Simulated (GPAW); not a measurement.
Planning a run of GPAW 26.7.0 on Ge4H (hydrogen-terminated (111) film). The input:

```python
import json
import numpy as np
from gpaw.mpi import world
from gpaw.response.g0w0 import G0W0

gw = G0W0('full.gpw',
    filename='gw',
    kpts=[0],
    bands=(15, 19),
    ecut=60.0,
    truncation='2D',
    integrate_gamma='sphere',
    q0_correction=True,
    frequencies={'type': 'nonlinear', 'domega0': 0.15, 'omega2': 15.0},
    eta=0.1,
    nblocksmax=True,
    ecut_extrapolation=True)
gw.calculate()
res = {mode: {k: v for k, v in r.items() if k != 'sigma_eskwn'}
       for mode, r in gw.all_results.items()}

if world.rank == 0:
    with open('result.json', 'w') as f:
        json.dump(res, f, default=lambda x: x.tolist())
```

```sh
mpirun -n 8 gpaw python run.py
```

The stored states that it reads are on a 6×6×1 mesh. The cell holds 10 atoms: 8 Ge and 2 H. Cell: a = 3.961 Å, b = 3.961 Å, c = 23.700 Å, α = 90.0°, β = 90.0°, γ = 120.0°. It derives from Ge. Vacuum lies along c.

Q: Estimate wall time and host memory on 8 MPI ranks of AMD EPYC 7R43, shared host.

It took 6.1 min; on shared hardware allow 3.1 min to 12 min. Peak host memory was 4.4 GiB.

The screening grows as filled bands × empty bands × pairs of k points, times the square of the screening basis for the matrix.

[Paths, hosts, dates, memory and timing lines, banners, echoed tables and standing remarks are left out of the program output.]

[Logs are printed without paths, hosts, clocks, repeated set-up lines and the standing remarks that a program may print on its own settings, such as how far it seeks lower states.]

[Runs of the session that timed out or met a known fault of the program may be left out.]

[Hosts, paths, dates, database ids (printed as entryN), source tags and the programs' standing remarks are cut or masked in the printed files.]
